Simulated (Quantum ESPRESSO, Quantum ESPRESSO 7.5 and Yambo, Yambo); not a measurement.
# ZrSeS (1T monolayer (Janus)): G0W0 with and without spin-orbit coupling

Is the spin-orbit change of the gap of ZrSeS (1T monolayer (Janus)) the same in DFT and in GW?

Calculated with Quantum ESPRESSO 7.5 and Yambo 5.3.0; PBE and many-body steps on it, plane waves.

This is a report of a sequence of runs, with most program output left out.

## Step 1: Starting point

The cell holds 3 atoms: 1 Zr, 1 S and 1 Se. Cell: a = 3.748 Å, b = 3.748 Å, c = 16.000 Å, α = 90.0°, β = 90.0°, γ = 120.0°. Vacuum lies along c.

The structure was relaxed with PBE. The runs that relaxed it are not among those shown.

## Step 2: Empty states on the mesh, 6×6×1 mesh, 46 bands

This step: Quantum ESPRESSO 7.5; DFT, PBE, plane waves, norm-conserving pseudopotentials.

The sums over transitions need many empty states on a uniform mesh; this step solves for them.

pw.in reads:

```
&control
  calculation = 'nscf'
  prefix = 'x'
  outdir = 'o'
  pseudo_dir = 'pseudo'
/
&system
  ibrav = 0
  nat = 3
  ntyp = 3
  ecutwfc = 78.0
  nbnd = 46
  force_symmorphic = .true.
/
&electrons
  conv_thr = 1e-9
  electron_maxstep = 80
  diago_full_acc = .true.
  diago_thr_init = 5e-6
/
ATOMIC_SPECIES
  Zr 91.224 Zr.upf
  S 32.06 S.upf
  Se 78.971 Se.upf
CELL_PARAMETERS angstrom
  3.7479511334 0.0000000002 0.0000000000
  -1.8739755668 3.2458208936 0.0000000000
  0.0000000000 0.0000000000 16.0000000000
ATOMIC_POSITIONS crystal
  Zr 0.0000000000 0.0000000000 0.5051880381
  S 0.3333333333 0.6666666667 0.5917511271
  Se 0.6666666667 0.3333333333 0.4030608348
K_POINTS automatic
  6 6 1 0 0 0
```

The run is started by

```
$ OMP_NUM_THREADS=1 mpirun -n 4 pw.x -nk 4 -in pw.in > pw.out
```

Elapsed: 10 s, on 4 MPI ranks of Arm Neoverse V2, shared host; peak memory 0.62 GiB; 41 s of CPU time.

This step gave:

* gap: 0.7574 eV
* k of the valence top: 0, 0, 0
* k of the conduction bottom: 0, -0.5, 0
* least direct gap: 1.264 eV
* k points computed: 7
* lowest point of the top converged band, above the valence top: 15.53 eV

On this mesh the gap is 0.757 eV.

The density comes from a self-consistent run that is not shown.

## Step 3: Conversion and set-up

This step: Yambo 5.3.0; conversion and set-up on PBE, plane waves, norm-conserving pseudopotentials.

The states are converted to the many-body program's format and the q mesh is built.

The run is started by

```
$ (cd o/x.save; p2y > p2y.log; mv SAVE ../..); yambo > setup.log
```

## Step 4: Scalar-relativistic

G0W0 replaces the xc potential by the self-energy, built once from these orbitals. Only a window of levels is corrected, while the sums run over the empty bands that the input names.

This step: G0W0 on PBE, plane waves, norm-conserving pseudopotentials.

gw1.in reads:

```
HF_and_locXC
gw0
dyson
ppa
em1d
rim_cut
rim_w
RandQpts= 3000000
RandGvec= 100 RL
CUTGeo= "slab z"
RandGvecW= 9 RL
EXXRLvcs= 78 Ry
VXCRLvcs= 312 Ry
Chimod= "HARTREE"
% BndsRnXp
 1 | 46 |
%
NGsBlkXp= 4 Ry
% LongDrXp
 1 | 1 | 0 |
%
% GbndRnge
 1 | 46 |
%
DysSolver= "n"
ExtendOut
PPAPntXp= 27.21138 eV
% QPkrange
 1 | 1 | 16 | 19 |
 4 | 4 | 16 | 19 |
%
```

The run is started by

```
$ OMP_NUM_THREADS=1 mpirun -n 4 yambo -F gw1.in -J gw1 -C gw1 > gw1.log
```

Numbers from this step:

```yaml
g0w0_gap_on_the_points_computed: 2.406 eV
starting_gap_on_the_mesh: 0.7574 eV
k_of_the_valence_top: 0, 0, 0
k_of_the_conduction_bottom: 0, -0.5, 0
least_direct_g0w0_gap_on_the_computed_points: 3.154 eV
z_at_the_valence_top: 0.7464
z_at_the_conduction_bottom: 0.7416
```

The gap on the mesh goes from 0.76 eV to 2.41 eV, a correction of +1.65 eV.

## Step 5: Empty states on the mesh, 6×6×1 mesh, 92 bands

This step: Quantum ESPRESSO 7.5; DFT, PBE with spin-orbit coupling, plane waves, norm-conserving pseudopotentials.

Edit pw.in of step 2 so:

```diff
@@ -11,4 +11,6 @@
   ecutwfc = 78.0
-  nbnd = 46
+  nbnd = 92
   force_symmorphic = .true.
+  noncolin = .true.
+  lspinorb = .true.
 /
```

The run is started by

```
$ OMP_NUM_THREADS=1 mpirun -n 4 pw.x -nk 4 -in pw.in > pw.out
```

Wall time 51 s (4 MPI ranks); peak memory 1.4 GiB.

Numbers from this step:

```yaml
gap: 0.6445 eV
k_of_the_valence_top: 0, 0, 0
k_of_the_conduction_bottom: 0, -0.5, 0
least_direct_gap: 1.148 eV
k_points_computed: 7
lowest_point_of_the_top_converged_band_above_the_valence_top: 15.43 eV
```

On this mesh the gap is 0.644 eV.

The density comes from a self-consistent run that is not shown, made with spin-orbit coupling and fully relativistic files.

## Step 6: Conversion and set-up

This step: Yambo 5.3.0; conversion and set-up on PBE with spin-orbit coupling, plane waves, norm-conserving pseudopotentials.

The run is started by

```
$ (cd o/x.save; p2y > p2y.log; mv SAVE ../..); yambo > setup.log
```

## Step 7: With spin-orbit coupling

This step: G0W0 on PBE with spin-orbit coupling, plane waves, norm-conserving pseudopotentials.

gw3.in reads:

```
HF_and_locXC
gw0
dyson
ppa
em1d
rim_cut
rim_w
RandQpts= 3000000
RandGvec= 100 RL
CUTGeo= "slab z"
RandGvecW= 9 RL
EXXRLvcs= 78 Ry
VXCRLvcs= 312 Ry
Chimod= "HARTREE"
% BndsRnXp
 1 | 92 |
%
NGsBlkXp= 4 Ry
% LongDrXp
 1 | 1 | 0 |
%
% GbndRnge
 1 | 92 |
%
DysSolver= "n"
ExtendOut
PPAPntXp= 27.21138 eV
% QPkrange
 1 | 1 | 31 | 38 |
 4 | 4 | 31 | 38 |
%
```

The run is started by

```
$ OMP_NUM_THREADS=1 mpirun -n 4 yambo -F gw3.in -J gw3 -C gw3 > gw3.log
```

Numbers from this step:

- G0W0 gap on the points computed: 2.264 eV
- starting gap on the mesh: 0.6445 eV
- k of the valence top: 0, 0, 0
- k of the conduction bottom: 0, -0.5, 0
- least direct G0W0 gap on the computed points: 3.007 eV
- Z at the valence top: 0.7462
- Z at the conduction bottom: 0.7406

Against G0W0 in Yambo (6×6×1 mesh, 46 bands, screening to 54.4 eV, Godby-Needs plasmon pole), the gap moves by −0.142 eV.

## Step 8: The runs together

| run | mesh | bands | screening cutoff (eV) | DFT gap (eV) | gap on the mesh (eV) | direct (eV) |
| --- | --- | --- | --- | --- | --- | --- |
| scalar-relativistic | 6×6×1 | 46 | 54.4 | 0.757 | 2.406 | 3.154 |
| with spin-orbit coupling | 6×6×1 | 92 | 54.4 | 0.644 | 2.264 | 3.007 |

## Step 9: Summary of results

| Quantity | Value |
| --- | --- |
| scalar-relativistic | 2.406 eV |
| with spin-orbit coupling | 2.264 eV |
| known limits | not at the basis limit; exchange with frozen shells missing; no spin-orbit coupling in some runs |

With spin-orbit coupling: −0.142 eV against scalar-relativistic, −0.113 eV of it in the start. Bands and cutoff are finite, so the gap is not at the basis limit. The miss can reach some tenths of an eV and take either sign; the mesh is an error of its own. In the G0W0 runs levels were corrected at 2 k points alone, so a gap called «on the mesh» is the least over those, and an edge elsewhere would be missed. The norm-conserving file of at least one element keeps a d shell over frozen s and p shells of the same row. Exchange with those shells is missing from the self-energy, an error of 0.3 to 0.9 eV in cases checked, whose sign depends on which edge lies on those atoms.

[Paths, hosts, dates, memory and timing lines, banners, echoed tables and standing remarks are left out of the program output.]

[Logs are printed without paths, hosts, clocks, repeated set-up lines and the standing remarks that a program may print on its own settings, such as how far it seeks lower states.]

[Runs of the session that timed out or met a known fault of the program may be left out.]

[Hosts, paths, dates, database ids (printed as entryN), source tags and the programs' standing remarks are cut or masked in the printed files.]
